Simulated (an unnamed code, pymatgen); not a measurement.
**Indexing a powder pattern**

Radiation: neutrons of λ = 1.225 Å. One phase. Its formula is LaZn5Cu. Its calculated density is 6.83 g/cm³.

Calculated pattern (pymatgen): kinematic powder neutron diffraction, constant wavelength, bound coherent scattering lengths of natural elements, Lorentz factor 1/(sin² θ cos θ), nuclear scattering alone, no thermal factor. Listed are lines of intensity 0.5 or more between 10° and 70°, the first 28.

2θ in degrees (relative intensity): 10.206 (1.2), 16.282 (13), 19.254 (4.8), 20.495 (1.4), 25.317 (24), 26.286 (10), 30.954 (14), 31.076 (100), 32.906 (63), 35.167 (1.5), 36.922 (5.5), 38.406 (2.6), 38.980 (11), 39.080 (1.6), 41.685 (4.5), 42.595 (8.5), 45.033 (3.9), 45.801 (27), 47.224 (33), 48.195 (17), 48.926 (1.7), 50.281 (1.6), 51.450 (0.8), 51.988 (1.0), 52.815 (1.4), 54.100 (11), 54.332 (12), 54.850 (2.8)

Q: What are the crystal system, the lattice parameters and the possible space groups?

The lines index on tetragonal axes, where 1/d² = (h² + k²)/a² + l²/c². Least squares over the listed lines gives 1/a² = 0.053456 and 1/c² = 0.021090 Å⁻².

| 2θ (°) | 1/d² obs | hkl | 1/d² calc |
| --- | --- | --- | --- |
| 10.206 | 0.02109 | 001 | 0.02109 |
| 16.282 | 0.05345 | 100 | 0.05346 |
| 19.254 | 0.07455 | 101 | 0.07455 |
| 20.495 | 0.08436 | 002 | 0.08436 |
| 25.317 | 0.12801 | 111 | 0.12800 |
| 26.286 | 0.13782 | 102 | 0.13782 |
| 30.954 | 0.18981 | 003 | 0.18981 |
| 31.076 | 0.19128 | 112 | 0.19127 |
| 32.906 | 0.21383 | 200 | 0.21383 |
| 35.167 | 0.24326 | 103 | 0.24327 |
| 36.922 | 0.26728 | 210 | 0.26728 |
| 38.406 | 0.28838 | 211 | 0.28837 |
| 38.980 | 0.29672 | 113 | 0.29672 |
| 39.080 | 0.29819 | 202 | 0.29819 |
| 41.685 | 0.33744 | 004 | 0.33744 |
| 42.595 | 0.35165 | 212 | 0.35164 |
| 45.033 | 0.39090 | 104 | 0.39090 |
| 45.801 | 0.40363 | 203 | 0.40364 |

(The table shows the first 18 lines; the rest index alike.) Cell: a = 4.3251 Å, c = 6.8859 Å; volume 128.8 Å³.

In the true structure no condition holds for general hkl: the lattice is primitive. The space group sets no further condition on zones or rows. Absences alone leave P4, P-4, P4/m, P422, P4mm, P-42m, P-4m2 and P4/mmm; intensities must choose among them.

Z = ρV/(1.6605 M) = 6.83 × 128.8/(1.6605 × 529.50) = 1.00, so Z = 1.

The structure behind the pattern is LaZn5Cu in P4/mmm (no. 123):

| site | atom | x | y | z |
| --- | --- | --- | --- | --- |
| 1a | La | 0 | 0 | 0 |
| 4i | Zn | 0 | 1/2 | 0.6857 |
| 1c | Zn | 1/2 | 1/2 | 0 |
| 1b | Cu | 0 | 0 | 1/2 |

The structure is made up (other elements in a known structure type) and was relaxed with DFT (PBEsol) in that symmetry; it need not be stable.

Run times and hardware (LaZn5Cu), all on 4 threads of AMD EPYC 7B13 (Zen 3), shared host:

| program | run | level | atoms | k-mesh | cutoff | wall time |
| --- | --- | --- | --- | --- | --- | --- |
| pymatgen | neutron powder pattern | – | – | – | – | 2.2 s |
| unnamed code | cell relaxation | PBEsol, spin-polarised | 7 | 6×6×4 | 420 eV | 54 s |

[A formula made up here can match a known compound.]
